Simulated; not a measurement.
**H-SiC-H chair bilayer (AB) in a perpendicular field**

Wanted: the out-of-plane response of the H-SiC-H chair bilayer (AB). A positive field points along +c.

Program: an electronic-structure code. Level of theory: plane-wave DFT, PBEsol-D3(BJ), built-in PAW, in the first sound run; inputs show where later runs differ. Results are calculated unless marked as measured.

Most raw output is cut from this account.

## 1. The structure

The cell holds 8 atoms: 4 H, 2 C and 2 Si. Cell: a = 3.086 Å, b = 3.086 Å, c = 26.527 Å, α = 90.0°, β = 90.0°, γ = 120.0°. Regions: layer 1: H-SiC-H chair, 4 atoms (2 H, 1 C and 1 Si); layer 2: H-SiC-H chair, 4 atoms (2 H, 1 C and 1 Si). Vacuum lies along c.

## 2. Relaxing the slab

The starting cell is a guess, so the in-plane lattice and the atoms are relaxed first, with the slab cut off from its images along the normal. The program lengthens the vector along the normal by itself, so c and the volume that it reports differ from the typed ones.

input.yaml reads:

```yaml
crystal:
  lattice:
    - [3.0855, 0.0, 0.0]
    - [-1.54275, 2.6721213834, 0.0]
    - [0.0, 0.0, 26.5266666667]
  atoms:
    - { symbol: H, position: [0.6666666667, 0.3333333333, 0.3392812264] }
    - { symbol: C, position: [0.6666666667, 0.3333333333, 0.3796179945] }
    - { symbol: Si, position: [0.3333333333, 0.6666666667, 0.4031163609] }
    - { symbol: H, position: [0.3333333333, 0.6666666667, 0.4566473988] }
    - { symbol: H, position: [0.0, 0.0, 0.5433526012] }
    - { symbol: C, position: [0.0, 0.0, 0.5836893692] }
    - { symbol: Si, position: [0.6666666667, 0.3333333333, 0.6071877356] }
    - { symbol: H, position: [0.6666666667, 0.3333333333, 0.6607187736] }
  periodic: [true, true, false]
kpoints:
  mp_grid: { grid: [12, 12, 1] }
hamiltonian:
  xc: pbesol
  dispersion: d3bj
scf:
  occupations: { method: fermi_dirac, width: 0.05 }
  convergence: { dr2_threshold: 1.0e-09 }
relax:
  f_tol: 0.004
  max_steps: 90
  cell: {}
output:
  write_potential: true
  write_density: true
  volumetric_format: npy
```

Started as:

```console
> dft run input.yaml --threads 4 --pin off --max-ram 6144MiB --backend cpu --events-out ev --progress --plain --runs-dir out
```

Elapsed: 27 s, on 4 threads of Arm Neoverse V1, shared host; peak memory 0.61 GiB.

The steps of the relaxation:

```tsv
step	energy less that of the first step (eV)	largest force component (eV/Å)	volume (Å³)
1	0.0000	2.3021	336.83
2	-0.1935	0.5932	340.57
3	-0.2328	0.1154	338.69
4	-0.2335	0.0173	338.75
5	-0.2337	0.0045	338.49
6	-0.2337	0.0009	338.42
7*	-0.2343	0.0011	338.42
```

Relaxation steps marked * repeat the geometry before them on a plane-wave basis chosen anew for their cell, so energy and pressure can jump there.

The run keeps the 6 symmetry operations that it works with, so distortions that break them were not tested.

```tsv
cell as run	before	after	change
a (Å)	3.086	3.093	+0.2 %
b (Å)	3.086	3.093	+0.2 %
```

The atoms that moved most (Å, along periodic axes as changes of fractional coordinates times the final cell, across vacuum about the mean position):

```tsv
atom	dx	dy	dz	length
H4	0.000	0.000	0.395	0.395
Si7	0.000	0.000	-0.381	0.381
H5	0.000	0.000	-0.373	0.373
C2	0.000	0.000	0.359	0.359
C6	0.000	0.000	-0.334	0.334
H1	0.000	0.000	0.320	0.320
Si3	0.000	0.000	0.314	0.314
H8	0.000	0.000	-0.300	0.300
```

Final coordinates:

```cif
data_structure
_symmetry_space_group_name_H-M 'P 1'
_symmetry_Int_Tables_number 1
_cell_length_a 3.0928
_cell_length_b 3.0928
_cell_length_c 40.8533
_cell_angle_alpha 90.000
_cell_angle_beta 90.000
_cell_angle_gamma 120.000
_cell_volume 338.42
loop_
_atom_site_label
_atom_site_type_symbol
_atom_site_fract_x
_atom_site_fract_y
_atom_site_fract_z
_atom_site_occupancy
H1 H 0.66667 0.33333 0.22812 1
C2 C 0.66667 0.33333 0.25529 1
Si3 Si 0.33333 0.66667 0.26944 1
H4 H 0.33333 0.66667 0.30617 1
H5 H 0.00000 0.00000 0.34368 1
C6 C 0.00000 0.00000 0.37083 1
Si7 Si 0.66667 0.33333 0.38492 1
H8 H 0.66667 0.33333 0.42167 1
```

Numbers from this step:

| Quantity | Value |
| --- | --- |
| gap on the k-mesh | 2.170 eV |

The lattice constant a goes from 3.086 to 3.093 Å.

## 3. Single point, field 0

A sawtooth potential applies the field, turning back in the middle of the vacuum. With the dipole correction the typed value is the field outside the slab. The induced dipole is small, so the SCF threshold is tight.

The cell differs from the one that the last finished run ended in (c 40.853 → 25.907 Å).

input.yaml reads:

```yaml
crystal:
  lattice:
    - [3.0927671508, 0.0, 0.0]
    - [-1.5463835754, 2.6784149206, 0.0]
    - [0.0, 0.0, 25.9069415725]
  atoms:
    - { symbol: H, position: [0.6666666667, 0.3333333333, 0.34739724] }
    - { symbol: C, position: [0.6666666667, 0.3333333333, 0.3902351017] }
    - { symbol: Si, position: [0.3333333333, 0.6666666667, 0.4125503886] }
    - { symbol: H, position: [0.3333333333, 0.6666666667, 0.4704725502] }
    - { symbol: H, position: [0.0, 0.0, 0.5296267138] }
    - { symbol: C, position: [0.0, 0.0, 0.5724390801] }
    - { symbol: Si, position: [0.6666666667, 0.3333333333, 0.5946565143] }
    - { symbol: H, position: [0.6666666667, 0.3333333333, 0.65260276] }
kpoints:
  mp_grid: { grid: [18, 18, 1] }
  band_path:
    path: [[0, 0, 0], [0.5, 0, 0], [0.33333333, 0.33333333, 0], [0, 0, 0]]
    npoints: 16
hamiltonian:
  xc: pbesol
  dispersion: d3bj
scf:
  occupations: { method: fermi_dirac, width: 0.05 }
  convergence: { dr2_threshold: 1.0e-10 }
efield:
  axis: 3
  dipole_correction: true
  ramp_position: 0.97
  ramp_width: 0.06
  amplitude: 0
output:
  dos: { projected: true, e_range: [-6, 5] }
  bader: true
  write_potential: true
  write_density: true
  volumetric_format: npy
  elf: true
```

It took 36 s on 4 threads; peak memory 0.53 GiB.

This step gave:

```
gap on the k-mesh                  : 2.176 eV
dipole along the normal            : -0.1570 e·Å
gap along the path                 : 2.176 eV
smallest direct gap along the path : 2.176 eV
step between the vacuum levels     : 3.429 eV
ionisation energy, upper face      : 6.242 eV
electron affinity, upper face      : 4.066 eV
ionisation energy, lower face      : 2.813 eV
gap, the smaller of path and mesh  : 2.176 eV
```

Running mean over a fixed 2.7 Å (it still follows the layers) of the planar mean; the ramp of the sawtooth is left out. Table of electron's electrostatic potential energy less the Fermi level by z:

```tsv
z (Å)	electron's electrostatic potential energy less the Fermi level (eV)
3.5	1.73
4.0	1.73
4.5	1.73
5.0	1.73
5.5	1.73
6.0	1.73
6.5	1.72
7.0	1.67
7.5	1.42
8.0	0.869
8.5	-0.270
9.0	-3.36
9.5	-6.72
10.0	-8.69
10.5	-8.79
11.0	-8.49
11.5	-6.28
12.0	-2.61
12.5	0.0244
13.0	0.821
13.5	-0.788
14.0	-3.83
14.5	-6.46
15.0	-7.26
15.5	-7.04
16.0	-5.90
16.5	-2.45
17.0	1.17
17.5	3.40
18.0	4.23
18.5	4.88
19.0	5.10
19.5	5.15
20.0	5.16
20.5	5.16
21.0	5.16
21.5	5.16
22.0	5.16
22.5	5.16
```

The density of states has structure finer than the step of the table below, so its rows give means over 0.25 eV, whole bins alone (the curve runs from -6 to 3.07 eV). Peaks (eV: height): -5.700: 4.99, -5.480: 4.32, -5.090: 5.65, -4.920: 3.78, -3.130: 9.60, -3.080: 9.24, 2.240: 3.90.

Table of density of states by energy, zero at the Fermi level of the run, which the smearing sets inside the gap; means over each step:

```tsv
energy (eV)	density of states (states/eV a cell)
-5.75	2.77
-5.50	3.01
-5.25	2.33
-5.00	3.83
-4.75	3.53
-4.50	3.06
-4.25	2.20
-4.00	1.58
-3.75	1.40
-3.50	1.68
-3.25	3.99
-3.00	4.54
-2.75	2.02
-2.50	0.981
-2.25	0.726
-2.00	0.592
-1.75	0.525
-1.50	0.463
-1.25	0.425
-1.00	0.0324
-0.75	0
-0.50	0
-0.25	0
0.00	0
0.25	0
0.50	0
0.75	0
1.00	0.0315
1.25	0.845
1.50	1.11
1.75	1.32
2.00	1.76
2.25	1.90
2.50	1.24
2.75	1.32
```

Projected DOS per atom over height of the atomic layer and energy from the Fermi level. Layers: H C Si H H C Si H from below.

Values in states/eV, 22 rows by 8 columns, each cell a mean:
```
0.12 0.17 0.31 0.03 0.01 0.10 0.18 0.02
0.08 0.24 0.31 0.02 0.02 0.02 0.01 0.00
0.13 0.39 0.57 0.04 0.02 0.03 0.01 0.00
0.10 0.24 0.37 0.03 0.01 0.01 0.01 0.00
0.07 0.13 0.17 0.02 0.00 0.01 0.00 0.00
0.00 0.00 0.00 0.00 0.00 0.00 0.00 0.00
0.00 0.00 0.00 0.00 0.00 0.00 0.00 0.00
0.00 0.00 0.00 0.00 0.00 0.00 0.00 0.00
0.00 0.00 0.00 0.00 0.00 0.00 0.00 0.00
0.00 0.00 0.00 0.00 0.00 0.00 0.00 0.00
0.00 0.00 0.00 0.00 0.00 0.30 0.05 0.00
0.00 0.00 0.00 0.00 0.00 0.40 0.10 0.00
0.00 0.00 0.00 0.00 0.00 0.47 0.15 0.00
0.00 0.01 0.00 0.00 0.01 0.68 0.28 0.04
0.01 0.33 0.07 0.01 0.17 1.16 0.94 0.87
0.01 0.40 0.12 0.02 0.18 0.87 0.76 0.91
0.00 0.48 0.16 0.01 0.02 0.45 0.23 0.08
0.02 0.73 0.34 0.09 0.01 0.44 0.23 0.03
0.10 0.95 0.77 0.61 0.03 0.44 0.24 0.04
0.20 0.86 0.74 0.92 0.08 0.53 0.25 0.07
0.06 0.48 0.26 0.20 0.20 0.98 0.46 0.03
0.03 0.49 0.25 0.09 0.18 0.68 0.32 0.03
```
Columns: height of the atomic layer (Å) from 9 to 16.9 (not evenly spaced); rows upwards: energy from the Fermi level (eV) from -5.96 to 3.04.

The electronic bands at the labelled points (eV, zero at the Fermi level of the run, which the smearing sets inside the gap):

```tsv
point	band 7	band 8	band 9	band 10	band 11	band 12	band 13	band 14
Γ	-2.71	-2.71	-1.08	-1.08	1.09	2.32	3.18	3.67
halfway	-4.26	-3.66	-3.06	-2.03	2.01	2.72	3.58	3.94
M	-4.95	-4.36	-3.24	-2.73	1.17	2.71	3.41	4.14
halfway	-5.50	-4.88	-4.20	-3.14	1.92	3.72	4.28	4.61
K	-5.79	-5.07	-4.83	-3.17	2.24	3.78	4.13	4.69
halfway	-4.62	-4.25	-3.32	-2.71	2.42	3.40	3.88	4.13
Γ	-2.71	-2.71	-1.08	-1.08	1.09	2.32	3.18	3.67
```

Electrostatic potential energy in the ca plane at fractional y = 0.333, with atoms of H and C and Si within 0.2 Å of it. With pseudopotentials it is smooth inside the atoms' cores, unlike the true potential.

Values in eV, 5 rows by 16 columns, each cell a mean:
```
  3   3   3   2   2   2   2  -3 -17  -6   2   3   1 -20 -20  -1
  3   3   3   2   2   2   1 -25 -41 -16   2   3   0 -36 -35 -24
  3   3   3   2   2   2   2  -3 -17  -7   2   3   1 -21 -20  -2
  3   3   3   2   2   2   2   2  -3  -9   0   2   2  -3  -1   3
  3   3   3   2   2   2   2   2  -3  -9   0   2   2  -3  -1   3
```
Columns run along c (16.0 Å, from fractional 0.06 to 0.68 of the cell; values clipped at the 3rd and 97th percentile), rows up along a (3.1 Å). Atoms in or near the plane, at fractional coordinates: H at (0.35, 0.67), C at (0.39, 0.67), Si at (0.59, 0.67), H at (0.65, 0.67).

ELF in the ca plane at fractional y = 0.333, with atoms of H and C and Si within 0.2 Å of it. It is the smooth field of the valence electrons, not physical close to the nuclei.

Values in units of 1e-1, 5 rows by 16 columns, each cell a mean:
```
 0.0  0.0  0.0  0.0  0.0  0.2  4.4  8.0  7.0  6.3  1.2  0.3  1.9  6.0  5.3  9.6
 0.0  0.0  0.0  0.0  0.0  0.5  7.3  9.9  4.5  5.1  0.5  0.1  1.2  2.6  6.2 10.0
 0.0  0.0  0.0  0.0  0.0  0.2  4.5  8.0  6.9  6.3  1.4  0.4  1.8  5.8  5.3  9.5
 0.0  0.0  0.0  0.0  0.0  0.0  0.4  1.4  4.7  4.6  5.4  1.5  3.5  7.1  3.6  2.6
 0.0  0.0  0.0  0.0  0.0  0.0  0.3  1.2  4.6  4.6  5.6  1.5  3.7  7.0  3.5  2.3
```
Columns run along c (16.0 Å, from fractional 0.06 to 0.68 of the cell), rows up along a (3.1 Å). Atoms in or near the plane, at fractional coordinates: H at (0.35, 0.67), C at (0.39, 0.67), Si at (0.59, 0.67), H at (0.65, 0.67).

Valence density in the ca plane at fractional y = 0.333, with atoms of H and C and Si within 0.2 Å of it. It is the smooth field of the valence electrons, not physical close to the nuclei.

Ten even steps from '0' (0.0 e/Å³) to '9' (1.8 e/Å³), each cell a mean:
```
00000000000000000000012453100000000122211110
00000000000000000000356895200000000111113442
00000000000000000001699996200000000010013683
00000000000000000000245785200000000111112331
00000000000000000000012343100000000122211100
00000000000000000000000122100000000122210000
00000000000000000000000111110000000122210000
00000000000000000000001122100000000122210000
```
Columns run along c (16.0 Å, from fractional 0.06 to 0.68 of the cell), rows up along a (3.1 Å). Atoms in or near the plane, at fractional coordinates: H at (0.35, 0.67), C at (0.39, 0.67), Si at (0.59, 0.67), H at (0.65, 0.67).

The gap is 2.18 eV, with the valence edge 6.24 eV and the conduction edge 4.07 eV under the upper vacuum level.

## 4. Atoms held, field 0.05 V/Å

Changes to input.yaml since step 3:

```diff
@@ -30,6 +30,4 @@
   ramp_width: 0.06
-  amplitude: 0
+  amplitude: 0.05
 output:
-  dos: { projected: true, e_range: [-6, 5] }
-  bader: true
   write_potential: true
@@ -37,2 +35 @@
   volumetric_format: npy
-  elf: true
```

Run time: 9.5 s. Hardware: 4 threads; peak memory 0.51 GiB.

The dipole is -0.141 e·Å, 0.0155 e·Å from its value without field, and the gap 2.003 eV.

## 5. Single point, field -0.05 V/Å

Changes to input.yaml since step 4:

```diff
@@ -30,3 +30,3 @@
   ramp_width: 0.06
-  amplitude: 0.05
+  amplitude: -0.05
 output:
```

The job ended after 8.9 s (4 threads; peak memory 0.51 GiB).

The dipole is -0.172 e·Å, -0.0155 e·Å from its value without field, and the gap 2.312 eV.

## 6. Single point, field 0.1 V/Å

Changes to input.yaml since step 5:

```diff
@@ -30,3 +30,3 @@
   ramp_width: 0.06
-  amplitude: -0.05
+  amplitude: 0.1
 output:
```

Elapsed: 9 s, on 4 threads; peak memory 0.51 GiB.

The dipole is -0.126 e·Å, 0.0310 e·Å from its value without field, and the gap 1.824 eV.

## 7. Atoms held, field 0.2 V/Å

Changes to input.yaml since step 6:

```diff
@@ -30,3 +30,3 @@
   ramp_width: 0.06
-  amplitude: 0.1
+  amplitude: 0.2
 output:
```

It took 9.5 s on 4 threads; peak memory 0.51 GiB.

The dipole is -0.0949 e·Å, 0.0621 e·Å from its value without field, and the gap 1.428 eV.

## 8. Single point, field 0.3 V/Å

Changes to input.yaml since step 7:

```diff
@@ -30,4 +30,6 @@
   ramp_width: 0.06
-  amplitude: 0.2
+  amplitude: 0.3
 output:
+  dos: { projected: true, e_range: [-6, 5] }
+  bader: true
   write_potential: true
@@ -35 +37,2 @@
   volumetric_format: npy
+  elf: true
```

Run time: 36 s. Hardware: 4 threads; peak memory 0.52 GiB.

The dipole is -0.0637 e·Å, 0.0932 e·Å from its value without field, and the gap 0.964 eV.

## 9. Response, atoms held

This step: plane-wave DFT, PBEsol-D3(BJ), built-in PAW; response to a field along the normal, atoms held.

The dipoles give the slope, and the difference of two potentials shows where the field is screened.

This step gave:

```yaml
equivalent_conductor_thickness_p_eps_0ae: 6.772 Å
distance_between_the_outer_atoms: 7.907 Å
```

The dipole of the cell by applied field:

```tsv
applied field (V/Å)	dipole of the cell (e·Å)
-0.050	-0.172
0.000	-0.157
0.050	-0.141
0.100	-0.126
0.200	-0.0949
0.300	-0.0637
```

Local field over the applied field, running mean. From the potentials at -0.05 and 0.05 V/Å; running mean over 2.5 Å. The local field over applied field by z:

```tsv
z (Å)	local field over applied field
5	0.999
6	0.995
7	0.959
8	0.766
9	0.440
10	0.191
11	0.183
12	0.367
13	0.415
14	0.309
15	0.177
16	0.214
17	0.483
18	0.773
19	0.963
20	0.996
21	1.000
```

The induced electron density oscillates, so the rows of the table below give means over windows of 0.5 Å about each position, cut where the curve ends. Its maxima inside the range that stand out by 2 % of the span (Å: e/Å³ per V/Å): 8.78: 0.00372, 10.07: 0.00220, 11.51: 0.00105, 13.67: 0.00306, 14.82: 0.00213, 16.26: 0.00117. Its minima: 9.64: 2.7e-4, 10.79: -0.00287, 12.38: -0.00312, 14.39: 3.7e-4, 15.54: -0.00283, 17.13: -0.00377.

Electrons, planar mean, per unit field. Table of induced electron density by z; means over each step:

```tsv
z (Å)	induced electron density (e/Å³ per V/Å)
4.5	6.9e-7
5.0	2.2e-6
5.5	6.9e-6
6.0	2.2e-5
6.5	6.5e-5
7.0	2.0e-4
7.5	5.6e-4
8.0	0.00148
8.5	0.00301
9.0	0.00304
9.5	7.9e-4
10.0	0.00147
10.5	-0.00105
11.0	-0.00171
11.5	6.7e-4
12.0	-0.00139
12.5	-0.00260
13.0	1.5e-5
13.5	0.00263
14.0	0.00172
14.5	8.8e-4
15.0	7.6e-4
15.5	-0.00233
16.0	4.4e-5
16.5	5.1e-5
17.0	-0.00311
17.5	-0.00301
18.0	-0.00146
18.5	-5.3e-4
19.0	-1.7e-4
19.5	-5.2e-5
20.0	-1.5e-5
20.5	-4.0e-6
21.0	-1.0e-6
21.5	-2.7e-7
```

The smaller of the gaps on the path and on the k-mesh, counted as 0 under 0.03 eV. The gap by applied field:

```tsv
applied field (V/Å)	gap (eV)
-0.050	2.31
0.000	2.18
0.050	2.00
0.100	1.82
0.200	1.43
0.300	0.964
```

By hand: between -0.05 and 0.05 V/Å the dipole changes by 0.03099 e·Å, a slope of 0.3099 e·Å²/V. A perfect conductor of thickness t has p = ε₀AEt, so t = 180.95 × 0.3099 / 8.284 = 6.77 Å (e/ε₀ = 180.95 V·Å, A in Å²).

The induced dipole is that of a conductor 6.77 Å thick.

## 10. Relaxing in the field, field 0.1 V/Å

This step: plane-wave DFT, PBEsol-D3(BJ), built-in PAW.

Now the atoms may follow the field. A weak field makes forces of meV/Å to tens of meV/Å, so the force tolerance is set well below the usual one.

Changes to input.yaml since step 8:

```diff
@@ -15,6 +15,3 @@
 kpoints:
-  mp_grid: { grid: [18, 18, 1] }
-  band_path:
-    path: [[0, 0, 0], [0.5, 0, 0], [0.33333333, 0.33333333, 0], [0, 0, 0]]
-    npoints: 16
+  mp_grid: { grid: [12, 12, 1] }
 hamiltonian:
@@ -30,6 +27,7 @@
   ramp_width: 0.06
-  amplitude: 0.3
+  amplitude: 0.1
+relax:
+  f_tol: 0.001
+  max_steps: 60
 output:
-  dos: { projected: true, e_range: [-6, 5] }
-  bader: true
   write_potential: true
@@ -37,2 +35 @@
   volumetric_format: npy
-  elf: true
```

Elapsed: 7.8 s, on 4 threads; peak memory 0.45 GiB; 29 s of CPU time.

Hardly anything moved in the relaxation; the energy changed by under 0.2 meV an atom.

This step gave:

```
dipole along the normal : -0.1249 e·Å
```

The relaxation took 4 steps and lowered the energy by 4.9e-5 eV; the largest force on the free atoms ends at 6.0e-4 eV/Å.

The dipole is -0.125 e·Å, 0.0320 e·Å from its value without field, and the gap on the mesh 1.830 eV.

## 11. Field on, atoms free, field -0.1 V/Å

The opposite sign, again from the field-free geometry; the difference of the two cancels what relaxes without a field.

Changes to input.yaml since step 10:

```diff
@@ -27,3 +27,3 @@
   ramp_width: 0.06
-  amplitude: 0.1
+  amplitude: -0.1
 relax:
```

It took 7.9 s on 4 threads; peak memory 0.45 GiB; 30 s of CPU time.

Hardly anything moved in the relaxation; the energy changed by under 0.2 meV an atom.

This step gave:

| Property | Result |
| --- | --- |
| gap on the k-mesh | 2.375 eV |
| dipole along the normal | -0.1890 e·Å |

The relaxation took 4 steps and lowered the energy by 5.5e-5 eV; the largest force on the free atoms ends at 6.0e-4 eV/Å.

The dipole is -0.189 e·Å, -0.0320 e·Å from its value without field, and the gap on the mesh 2.375 eV.

## 12. Response, atoms relaxed

This step: plane-wave DFT, PBEsol-D3(BJ), built-in PAW; response to a field along the normal, atoms relaxed.

The same analysis on the two relaxed runs holds the ionic part too; their mesh is coarser, so small differences from the held value can come from that.

Numbers from this step:

| Quantity | Value |
| --- | --- |
| equivalent conductor thickness p/(ε₀AE) | 6.997 Å |
| distance between the outer atoms | 7.910 Å |

The dipole of the cell by applied field:

```tsv
applied field (V/Å)	dipole of the cell (e·Å)
-0.1000	-0.189
0.1000	-0.125
```

Local field over the applied field, running mean. From the potentials at -0.1 and 0.1 V/Å; running mean over 2.5 Å. Table of local field over applied field by z:

```tsv
z (Å)	local field over applied field
4.5	1.000
5.0	1.000
5.5	0.999
6.0	0.996
6.5	0.988
7.0	0.968
7.5	0.936
8.0	0.786
8.5	0.817
9.0	0.604
9.5	0.171
10.0	-0.124
10.5	0.0606
11.0	-0.108
11.5	0.0115
12.0	0.377
12.5	0.654
13.0	0.342
13.5	0.303
14.0	0.457
14.5	0.344
15.0	0.202
15.5	0.235
16.0	0.350
16.5	0.188
17.0	0.357
17.5	0.546
18.0	0.790
18.5	0.850
19.0	0.954
19.5	0.986
20.0	0.996
20.5	0.999
21.0	1.000
21.5	1.000
```

Electrons, planar mean, per unit field. Induced electron density against z:

```tsv
z (Å)	induced electron density (e/Å³ per V/Å)
4.5	9.1e-7
5.0	2.2e-6
5.5	6.2e-6
6.0	1.9e-5
6.5	5.6e-5
7.0	1.6e-4
7.5	4.2e-4
8.0	9.0e-4
8.5	5.5e-4
9.0	-0.00177
9.5	-0.00822
10.0	-0.00917
10.5	0.00845
11.0	0.00493
11.5	0.00310
12.0	-9.6e-5
12.5	0.00354
13.0	0.00352
13.5	0.0109
14.0	0.00717
14.5	0.0129
15.0	-0.00321
15.5	-0.0176
16.0	-0.00249
16.5	0.00112
17.0	-0.00750
17.5	-0.00533
18.0	-0.00193
18.5	-6.1e-4
19.0	-1.8e-4
19.5	-5.3e-5
20.0	-1.5e-5
20.5	-3.8e-6
21.0	-1.3e-6
```

The induced dipole is that of a conductor 7.00 Å thick.

(Part 1 of 2 ends here.)

[Logs are printed without paths, hosts, clocks, repeated set-up lines and the standing remarks that a program may print on its own settings, such as how far it seeks lower states.]

[Hosts, paths, dates, database ids (printed as entryN), source tags and the programs' standing remarks are cut or masked in the printed files.]

[Maps of the electrostatic potential energy from the program leave out the sawtooth potential of an applied field or a dipole correction, so their vacuum need not be flat; planar profiles and work functions include it.]

[The density of states shown here was stored with 400 of the rows of the run's finer table, so its peaks can read low, often by over a quarter, or be missed, and its means over a window can be off by a tenth or more.]
